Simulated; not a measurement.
# HfTe2 monolayer (1T) under biaxial strain in the plane of the sheet, part 2 of 2

Aim: how do the optical modes of HfTe2 monolayer (1T) shift and split under this strain?

DFT PBEsol, scalar-relativistic, plane waves, PAW; PAW set soft_1.

So far. Step 4 (Tight relaxation): The largest force component left is 0.0058 meV/Å, within the tolerances set.

**5. Zone-centre response at rest**

Phonons follow from the second derivative of the energy, found here by linear response.

The modes at rest are the reference of the series.

The input, input.yaml:

```yaml
crystal:
  lattice:
    - [3.8802843735, 0.0, 0.0]
    - [-1.9401421868, 3.3604248414, 0.0]
    - [0.0, 0.0, 30.424]
  atoms:
    - { symbol: Hf, position: [0.0, 0.0, 0.328687878] }
    - { symbol: Te, position: [0.3333333333, 0.6666666667, 0.3872389962] }
    - { symbol: Te, position: [0.6666666667, 0.3333333333, 0.2701367598] }
  periodic: [true, true, false]
kpoints:
  mp_grid: { grid: [12, 12, 1] }
hamiltonian:
  xc: pbesol
  pseudopotentials: { kind: paw, paw: { folder: soft_1 }, xc_functional: pbe }
scf:
  occupations: { method: methfessel_paxton, width: 0.2 }
output:
  eigenvalues: true
phonons:
  method: dfpt
```

Started as:

```
$ dft run input.yaml --threads 4 --pin off --max-ram 16384MiB --backend cpu --events-out ev --progress --plain --runs-dir out
```

Numbers of over 12 decimals in the logs are rounded to 6 here.

The log of the run:

```text
Warning: crystal.symmetry: narrowed to the stabiliser of the run's FFT grids — unitary ops 12 → 6. A phonons.method: dfpt run fills in the rows of the dynamical matrix that it does not solve by its symmetry operations, which is exact only for operations that map its FFT grids onto themselves: filled in by any other, the frequencies could depend on the order in which like atoms are typed, or, by more than the grids' own error, on where the crystal sits among the grids' points. Excluded: 6 operations. The run can therefore solve more perturbations, solve them on more k-points, or both, and cost more. [rest of the remark cut]
[...]
Crystal: 3 atoms, lattice volume = 396.711 Å³
Basis set: ecut = 420 eV, 7853 PW (Γ), exchange–correlation on 54×54×432 points (8 copies of the dense FFT grid, shifted against one another)
Bands: 35, of which v1, the nominal top of the filled ones, is band 29 counted from 1 (28 counted from 0)
Symmetry: 12 space group operations
k-points: 43 of 144 (irreducible under 2 space group operations, time reversal used)
[...]
SCF iter  11: F=-29404.317226 eV  HF=-29404.317226 eV  |F-HF|=6.40e-10  |Δ(HF+E_count)|=   3.09e-9  S|Δr|=    0.00e0  Δρ=3.96e-8  dr2=4.01e-12  ethr=1.00e-12  ⟨swp⟩=21.1  Hψ=14203  notcnv=0
SCF 1 converged in 11 iterations: F = -29404.317226 eV  dr2 = 4.01e-12
[...]
DFPT response loops at Γ: preconditioner auto → none (partly filled bands, converged f_vac=0.756); β = 0.50; Broyden in place of MSR1
SCF converged after 11 iterations
[...]
Free energy (F): -29404.317226 eV
[...]
Internal energy: -29404.316014 eV  (E = F + TS)
E sigma→0 (E₀):  -29404.316923 eV
Entropy (-TS):   -0.001213 eV (-0.404 meV/atom)
Fermi energy:    -4.760967 eV
[...]
--- Band table (eV; the first three rows and the last of 43) ---
  k-point 0: bands = [... 25 lower, -6.7000, -6.2968, -4.2022, -4.2022, -3.8184, -3.7608, -3.7608, -0.8105, ... 2 higher]
  k-point 1: bands = [... 25 lower, -6.6768, -6.0125, -5.0804, -4.6416, -3.8574, -3.3275, -3.3265, -0.9699 (-0.9699°), ... 2 higher]
  k-point 2: bands = [... 25 lower, -6.6341, -6.3379, -5.8052, -5.1533, -4.0691, -2.9715, -2.8458, -1.4307 (-1.4307°), ... 2 higher]
  k-point 42: bands = [... 25 lower, -7.6387, -7.3505, -7.2350, -6.5706, -3.2698, -3.0581, -2.0523, -1.4979, ... 2 higher]
  ° read free of the cell's end (the report's vacuum.weakly_bound_levels)
--- Phonons (Γ-DFPT): 6 representative perturbations + reference, on 43 of 144 k-points (Σ response iterations 27) ---
  ASR residual: 9.548e-5 → 0.000e0 eV/Å²; symmetrization residual: 1.482e-4 eV/Å²
  The last average, over the group as it would stand without the narrowing to the FFT grids, took up to 1.851e-5 eV/Å² of the zone centre's force constants
  ASR residual per site (eV/Å²): 5.46e-6 2.52e-5 9.55e-5
  Γ frequencies (cm⁻¹): 0.00 0.00 0.00 101.05 101.05 102.24 102.24 142.60 182.10
  non-analytic LO–TO correction: not included (Born effective charges unavailable; polar crystals: no LO–TO splitting at Γ)
```

It took 2.3 min on 4 threads of Arm Neoverse V1, shared host; peak memory 2.1 GiB.

This step gave:

- sum-rule residual before enforcement: 9.55e-5 eV/Å²
- point group: -3m
- highest optical mode at the zone centre (no LO-TO term): 182.1 cm⁻¹
- lowest optical zone-centre mode: 101.0 cm⁻¹

Patterns of degenerate modes are one choice out of their space. Modes at Γ, with each element's share of the kinetic energy:

| mode | frequency (cm⁻¹) | symmetry | Hf % | Te % |
| --- | --- | --- | --- | --- |
| 1 | 0.0 | acoustic | 41 | 59 |
| 2 | 0.0 | acoustic | 41 | 59 |
| 3 | 0.0 | acoustic | 41 | 59 |
| 4 | 101.0 | Eg | 0 | 100 |
| 5 | 101.0 | Eg | 0 | 100 |
| 6 | 102.2 | Eu | 59 | 41 |
| 7 | 102.2 | Eu | 59 | 41 |
| 8 | 142.6 | A1g | 0 | 100 |
| 9 | 182.1 | A2u | 59 | 41 |

Displacements in mode 5 (101.0 cm⁻¹), the largest set to 1:
```
Hf1  0.00  0.00  0.00
Te2  0.05 -1.00  0.00
Te3 -0.05  1.00  0.00
```

Displacements in mode 9 (182.1 cm⁻¹), the largest set to 1:
```
Hf1  0.00  0.00  1.00
Te2  0.00  0.00 -0.70
Te3  0.00  0.00 -0.70
```

Before it was imposed, the acoustic sum rule was missed by 9.5e-5 eV/Å². Small misses are needed for a sound result but don't prove that mesh and cutoff are converged. The lowest optical mode is real, 101 cm⁻¹.

**6. A member of the series: biaxial strain of +5 % in the plane of the sheet**

The cell takes a biaxial strain of +5 % in the plane of the sheet. The cell is held, and the atoms relax in it.

input.yaml, the sections that differ from step 5:

```yaml
crystal:
  lattice:
    - [4.0742985921, 0.0, 0.0]
    - [-2.0371492961, 3.5284460834, 0.0]
    - [0.0, 0.0, 30.424]
  atoms:
    - { symbol: Hf, position: [0.0, 0.0, 0.328687878] }
    - { symbol: Te, position: [0.3333333333, 0.6666666667, 0.3847882234] }
    - { symbol: Te, position: [0.6666666667, 0.3333333333, 0.2725875326] }
  periodic: [true, true, false]
output:
  forces: true
  stress: true
  eigenvalues: true
relax:
  adjacent_minimum: "off"
  f_tol: 0.001
  max_steps: 60
# kpoints, hamiltonian, scf: as in step 5
# phonons: removed
```

The log of the run:

```text
[...]
--- Relaxed structure (5 steps of the walk, 4 accepted, 0 SCFs on fresh bases) ---
  F+E_penalty+E_count = -29404.21869963 eV   max|allowed force component| = 2.528e-6 eV/Å
  cell:  # Å, volume = 437.3737 Å³
    - [4.074299, 2.8867687112566882e-11, 0.0]
    - [-2.037149, 3.528446, 0.0]
    - [0.0, 0.0, 30.424]
  atoms:
    - { symbol: Hf, position: [0, 0, 0.328687878] }
    - { symbol: Te, position: [0.333333, 0.666667, 0.384189] }
    - { symbol: Te, position: [0.666667, 0.333333, 0.273187] }
[key lines of the parts left out:]
SCF converged after 4 iterations
Free energy (F): -29404.218700 eV
Fermi energy:    -4.862254 eV
P = ½ c Tr σ = -2.2827 N/m
```

The job ended after 27 s (4 threads; peak memory 0.89 GiB).

Relaxation path:

| step | energy less that of the first step (eV) | largest force component (eV/Å) |
| --- | --- | --- |
| 1 | 0.0000 | 0.1506 |
| 2 | 0.0052 | 0.2596 |
| 3 | -0.0028 | 0.0043 |
| 4 | -0.0028 | 0.0021 |
| 5 | -0.0028 | 0.0000 |

Relaxation step 2 was tried and not accepted.

Forces are held to the 12 operations that the run works with; a distortion that breaks them can't arise in this run.

The atoms that moved most (Å):

| atom | dx | dy | dz | length |
| --- | --- | --- | --- | --- |
| Te3 | 0.000 | 0.000 | 0.018 | 0.018 |
| Te2 | 0.000 | 0.000 | -0.018 | 0.018 |

The relaxed structure:

```xyz
3
Lattice="4.0743 0.0000 0.0000 -2.0371 3.5284 0.0000 0.0000 0.0000 30.4240" Properties=species:S:1:pos:R:3
Hf    0.0000    0.0000   10.0000
Te    0.0000    2.3523   11.6886
Te    2.0371    1.1761    8.3114
```

Numbers from this step:

| Property | Result |
| --- | --- |
| area per atom | 4.792 Å² |

The largest force component left is 0.0025 meV/Å.

**7. Modes of this member: biaxial strain of +5 % in the plane of the sheet**

The zone-centre modes follow for biaxial strain of +5 % in the plane of the sheet.

input.yaml, the sections that differ from step 6:

```yaml
crystal:
  lattice:
    - [4.0742985921, 0.0, 0.0]
    - [-2.0371492961, 3.5284460834, 0.0]
    - [0.0, 0.0, 30.424]
  atoms:
    - { symbol: Hf, position: [0.0, 0.0, 0.328687878] }
    - { symbol: Te, position: [0.3333333333, 0.6666666667, 0.3841887946] }
    - { symbol: Te, position: [0.6666666667, 0.3333333333, 0.2731869614] }
  periodic: [true, true, false]
output:
  eigenvalues: true
phonons:
  method: dfpt
# kpoints, hamiltonian, scf: as in step 6
# relax: removed
```

The log of the run:

```text
[...]
Crystal: 3 atoms, lattice volume = 437.374 Å³
Basis set: ecut = 420 eV, 8525 PW (Γ), exchange–correlation on 60×60×432 points (8 copies of the dense FFT grid, shifted against one another)
Bands: 35, of which v1, the nominal top of the filled ones, is band 29 counted from 1 (28 counted from 0)
Symmetry: 12 space group operations
k-points: 43 of 144 (irreducible under 2 space group operations, time reversal used)
[...]
SCF iter  11: F=-29404.218700 eV  HF=-29404.218700 eV  |F-HF|=1.02e-10  |Δ(HF+E_count)|=   2.88e-9  S|Δr|=    0.00e0  Δρ=3.16e-8  dr2=4.72e-12  ethr=1.00e-12  ⟨swp⟩=22.4  Hψ=12872  notcnv=0
SCF 1 converged in 11 iterations: F = -29404.218700 eV  dr2 = 4.72e-12
[...]
SCF converged after 11 iterations
[...]
Free energy (F): -29404.218700 eV
[...]
Internal energy: -29404.219288 eV  (E = F + TS)
E sigma→0 (E₀):  -29404.218847 eV
Entropy (-TS):   0.000588 eV (0.196 meV/atom)
Fermi energy:    -4.862244 eV
[...]
--- Band table (eV; the first three rows and the last of 43) ---
  k-point 0: bands = [... 25 lower, -7.2522, -6.0418, -4.7976, -4.7976, -4.1465, -4.1465, -3.8207, -1.0666, ... 2 higher]
  k-point 1: bands = [... 25 lower, -7.2269, -5.8735, -5.5242, -5.1365, -4.1056, -3.8026, -3.4942, -1.3155 (-1.3155°), ... 2 higher]
  k-point 2: bands = [... 25 lower, -7.1671, -6.6036, -5.6905, -5.5995, -4.2725, -3.3496, -3.0940, -1.7453, ... 2 higher]
  k-point 42: bands = [... 25 lower, -7.8155, -7.3119, -7.2339, -6.5144, -3.6430, -3.1682, -2.8779, -1.7046, ... 2 higher]
  ° read free of the cell's end (the report's vacuum.weakly_bound_levels)
[...]
ASR residual: 1.245e-4 → 0.000e0 eV/Å²; symmetrization residual: 9.127e-5 eV/Å²
[...]
ASR residual per site (eV/Å²): 4.68e-5 1.25e-4 4.53e-5
  Γ frequencies (cm⁻¹): 0.00 0.00 0.00 86.17 86.17 102.15 102.15 133.19 166.99
[...]
```

Wall time 2.5 min (4 threads); peak memory 2.4 GiB; 9.9 min of CPU time.

This step gave:

```
sum-rule residual before enforcement                    : 1.25e-4 eV/Å²
highest optical mode at the zone centre (no LO-TO term) : 167.0 cm⁻¹
lowest optical zone-centre mode                         : 86.17 cm⁻¹
```

Patterns of degenerate modes are one choice out of their space. The modes at Γ (shares of kinetic energy by element, %):

| mode | frequency (cm⁻¹) | symmetry | Hf % | Te % |
| --- | --- | --- | --- | --- |
| 1 | 0.0 | acoustic | 41 | 59 |
| 2 | 0.0 | acoustic | 41 | 59 |
| 3 | 0.0 | acoustic | 41 | 59 |
| 4 | 86.2 | Eu | 59 | 41 |
| 5 | 86.2 | Eu | 59 | 41 |
| 6 | 102.2 | Eg | 0 | 100 |
| 7 | 102.2 | Eg | 0 | 100 |
| 8 | 133.2 | A1g | 0 | 100 |
| 9 | 167.0 | A2u | 59 | 41 |

Displacements in mode 4 (86.2 cm⁻¹), the largest set to 1:
```
Hf1  1.00 -0.74  0.00
Te2 -0.70  0.51  0.00
Te3 -0.70  0.51  0.00
```

Displacements in mode 6 (102.2 cm⁻¹), the largest set to 1:
```
Hf1  0.00  0.00  0.00
Te2  0.79 -1.00  0.00
Te3 -0.79  1.00  0.00
```

The lowest optical mode is real, 86.2 cm⁻¹, and the highest lies at 167.0 cm⁻¹.

For the highest optical mode at the zone centre (no LO-TO term), step 5 gave 182 cm⁻¹; this run, with strain 5 %, gives 167 cm⁻¹ (-8 %).

**8. Relaxation of a member: biaxial strain of -3 % in the plane of the sheet**

The cell takes a biaxial strain of -3 % in the plane of the sheet. The cell is held, and the atoms relax in it.

input.yaml, the sections that differ from step 7:

```yaml
crystal:
  lattice:
    - [3.7638758423, 0.0, 0.0]
    - [-1.8819379211, 3.2596120961, 0.0]
    - [0.0, 0.0, 30.424]
  atoms:
    - { symbol: Hf, position: [0.0, 0.0, 0.328687878] }
    - { symbol: Te, position: [0.3333333333, 0.6666666667, 0.3883415457] }
    - { symbol: Te, position: [0.6666666667, 0.3333333333, 0.2690342103] }
  periodic: [true, true, false]
output:
  forces: true
  stress: true
  eigenvalues: true
relax:
  adjacent_minimum: "off"
  f_tol: 0.001
  max_steps: 60
# kpoints, hamiltonian, scf: as in step 7
# phonons: removed
```

The log of the run:

```text
[...]
Crystal: 3 atoms, lattice volume = 373.265 Å³
Basis set: ecut = 420 eV, 7361 PW (Γ), exchange–correlation on 54×54×432 points (8 copies of the dense FFT grid, shifted against one another)
Bands: 35, of which v1, the nominal top of the filled ones, is band 29 counted from 1 (28 counted from 0)
Symmetry: 12 space group operations
[...]
--- Relaxed structure (5 steps of the walk, 4 accepted, 0 SCFs on fresh bases) ---
  F+E_penalty+E_count = -29404.26883473 eV   max|allowed force component| = 2.707e-6 eV/Å
  cell:  # Å, volume = 373.2652 Å³
    - [3.763876, -2.8867462640551016e-11, 0.0]
    - [-1.881938, 3.259612, 0.0]
    - [0.0, 0.0, 30.424]
  atoms:
    - { symbol: Hf, position: [0, 0, 0.328687878] }
    - { symbol: Te, position: [0.333333, 0.666667, 0.388945] }
    - { symbol: Te, position: [0.666667, 0.333333, 0.268430] }
[key lines of the parts left out:]
SCF converged after 4 iterations
Free energy (F): -29404.268835 eV
Fermi energy:    -4.716015 eV
P = ½ c Tr σ = 1.9925 N/m
```

Run time: 25 s. Hardware: 4 threads; peak memory 0.8 GiB.

Step by step:

| step | energy less that of the first step (eV) | largest force component (eV/Å) |
| --- | --- | --- |
| 1 | 0.0000 | 0.1865 |
| 2 | 0.0086 | 0.3413 |
| 3 | -0.0034 | 0.0072 |
| 4 | -0.0034 | 0.0035 |
| 5 | -0.0034 | 0.0000 |

Relaxation step 2 was tried and not accepted.

The run keeps the 12 symmetry operations that it works with, so distortions that break them were not tested.

The atoms that moved most (Å):

| atom | dx | dy | dz | length |
| --- | --- | --- | --- | --- |
| Te2 | 0.000 | 0.000 | 0.018 | 0.018 |
| Te3 | 0.000 | 0.000 | -0.018 | 0.018 |

Final coordinates:

```
Hf Te
1.0
     3.76388    0.00000    0.00000
    -1.88194    3.25961    0.00000
     0.00000    0.00000   30.42400
Hf Te
1 2
Cartesian
  0.0000 0.0000 10.0000
  0.0000 2.1731 11.8333
  1.8819 1.0865 8.1667
```

This step gave:

| Property | Result |
| --- | --- |
| area per atom | 4.09 Å² |

The largest force component left is 0.0027 meV/Å.

**9. Modes of this member: biaxial strain of -3 % in the plane of the sheet**

The zone-centre modes follow for biaxial strain of -3 % in the plane of the sheet.

input.yaml, the sections that differ from step 8:

```yaml
crystal:
  lattice:
    - [3.7638758423, 0.0, 0.0]
    - [-1.8819379211, 3.2596120961, 0.0]
    - [0.0, 0.0, 30.424]
  atoms:
    - { symbol: Hf, position: [0.0, 0.0, 0.328687878] }
    - { symbol: Te, position: [0.3333333333, 0.6666666667, 0.3889452624] }
    - { symbol: Te, position: [0.6666666667, 0.3333333333, 0.2684304936] }
  periodic: [true, true, false]
output:
  eigenvalues: true
phonons:
  method: dfpt
# kpoints, hamiltonian, scf: as in step 8
# relax: removed
```

The log of the run:

```text
[...]
Crystal: 3 atoms, lattice volume = 373.265 Å³
Basis set: ecut = 420 eV, 7361 PW (Γ), exchange–correlation on 54×54×432 points (8 copies of the dense FFT grid, shifted against one another)
Bands: 35, of which v1, the nominal top of the filled ones, is band 29 counted from 1 (28 counted from 0)
Symmetry: 12 space group operations
[...]
k-point 42: bands = [... 25 lower, -7.5346, -7.3420, -7.2349, -6.5711, -3.0403, -3.0384, -1.4961, -1.3503, ... 2 higher]
  ° read free of the cell's end (the report's vacuum.weakly_bound_levels)
[...]
ASR residual: 1.262e-4 → 0.000e0 eV/Å²; symmetrization residual: 4.317e-5 eV/Å²
[...]
ASR residual per site (eV/Å²): 3.21e-5 1.26e-4 1.11e-4
  Γ frequencies (cm⁻¹): 0.00 0.00 0.00 99.23 99.23 108.09 108.09 146.16 189.72
[...]
[key lines of the parts left out:]
SCF converged after 11 iterations
Free energy (F): -29404.268835 eV
Fermi energy:    -4.716009 eV
```

Elapsed: 2.4 min, on 4 threads; peak memory 2 GiB.

Numbers from this step:

- sum-rule residual before enforcement: 1.26e-4 eV/Å²
- highest optical mode at the zone centre (no LO-TO term): 189.7 cm⁻¹
- lowest optical zone-centre mode: 99.23 cm⁻¹

Patterns of degenerate modes are one choice out of their space. Modes at Γ, with each element's share of the kinetic energy:

| mode | frequency (cm⁻¹) | symmetry | Hf % | Te % |
| --- | --- | --- | --- | --- |
| 1 | 0.0 | acoustic | 41 | 59 |
| 2 | 0.0 | acoustic | 41 | 59 |
| 3 | 0.0 | acoustic | 41 | 59 |
| 4 | 99.2 | Eg | 0 | 100 |
| 5 | 99.2 | Eg | 0 | 100 |
| 6 | 108.1 | Eu | 59 | 41 |
| 7 | 108.1 | Eu | 59 | 41 |
| 8 | 146.2 | A1g | 0 | 100 |
| 9 | 189.7 | A2u | 59 | 41 |

The lowest optical mode is real, 99.2 cm⁻¹, and the highest lies at 189.7 cm⁻¹.

Between step 5 and this run (strain -3 %) the value for the highest optical mode at the zone centre (no LO-TO term) moves from 182 cm⁻¹ to 190 cm⁻¹ (+4 %).

**10. All members side by side**

The members are set side by side, also those not shown above.

Energies are extrapolated to zero smearing, and E0 is that at rest; the cell is clamped and the atoms are relaxed; all runs use 12×12×1 k points and Methfessel-Paxton smearing of 0.2 eV. State of the crystal along the series:

| strain (%) | E - E0 (meV/atom) |
| --- | --- |
| -3 | 16.23 |
| -2 | 7.119 |
| -1 | 1.474 |
| 0 | 0 |
| 1 | 1.657 |
| 2 | 5.675 |
| 3 | 12.01 |
| 4 | 20.96 |
| 5 | 32.69 |

Optical modes are counted from below at rest and tracked from member to member by their patterns, and modes that stay within 0.3 cm⁻¹ of each other stand once; labels, where given, are those at rest; the cell is clamped and the atoms are relaxed; all runs use 12×12×1 k points and Methfessel-Paxton smearing of 0.2 eV. Optical modes along the series:

| strain (%) | optical mode 1 Eg (cm⁻¹) | optical mode 2 Eu (cm⁻¹) | optical mode 3 A1g (cm⁻¹) | optical mode 4 A2u (cm⁻¹) |
| --- | --- | --- | --- | --- |
| -3 | 99.23 | 108.1 | 146.2 | 189.7 |
| -2 | 99.94 | 102.8 | 145.7 | 188.2 |
| -1 | 100.7 | 102.2 | 146 | 185.4 |
| 0 | 101 | 102.2 | 142.6 | 182.1 |
| 1 | 101.3 | 99.05 | 139.6 | 179.4 |
| 2 | 101.6 | 95.32 | 137.6 | 176.9 |
| 3 | 102 | 92.47 | 136.3 | 174 |
| 4 | 102.2 | 90.12 | 135.2 | 170.6 |
| 5 | 102.2 | 86.17 | 133.2 | 167 |

Value and slope at zero strain of a cubic (a lower polynomial where under five rows exist) through the rows within 2 % of rest. Slopes at rest:

| mode | frequency (cm⁻¹) | shift per percent of strain (cm⁻¹) |
| --- | --- | --- |
| optical mode 1 Eg | 101.1 | 0.25 |
| optical mode 2 Eu | 101.7 | -1.49 |
| optical mode 3 A1g | 142.9 | -3.61 |
| optical mode 4 A2u | 182.2 | -3.01 |

**11. What came out**

```yaml
members: 9
highest_optical_mode_at_the_zone_centre_no_lo_to_term_at_rest: 182.1 cm⁻¹
optical_mode_1_eg_shift_per_percent: 0.25 cm⁻¹
optical_mode_2_eu_shift_per_percent: -1.49 cm⁻¹
optical_mode_3_a1g_shift_per_percent: -3.61 cm⁻¹
optical_mode_4_a2u_shift_per_percent: -3.01 cm⁻¹
```

What this shows: Within 2 % of rest optical mode 1 Eg, optical mode 2 Eu and optical mode 3 A1g bend away from a straight line, so a single slope holds only near rest. These are harmonic frequencies at zero temperature: anharmonic shifts, linewidths and thermal expansion are left out. Spin-orbit coupling is left out, which can matter for the heavy elements here. With no gap, or one that is small against the smearing, the frequencies hang on the k mesh and the smearing, most of all near Kohn anomalies. A semilocal functional can close a gap that the real compound would have, so the metallic treatment may be an artefact of the level. The starting cell was built on a prototype and not taken from a measurement. The PAW files were made for PBE; the program adapts parts of them to the functional of the run, but their partial waves stay those of PBE, an approximation that was not tested in this session. Only the zone centre was solved, so an instability at another wavevector cannot show here.

[Logs are printed without paths, hosts, clocks, repeated set-up lines and the standing remarks that a program may print on its own settings, such as how far it seeks lower states.]

[Hosts, paths, dates, database ids (printed as entryN), source tags and the programs' standing remarks are cut or masked in the printed files.]
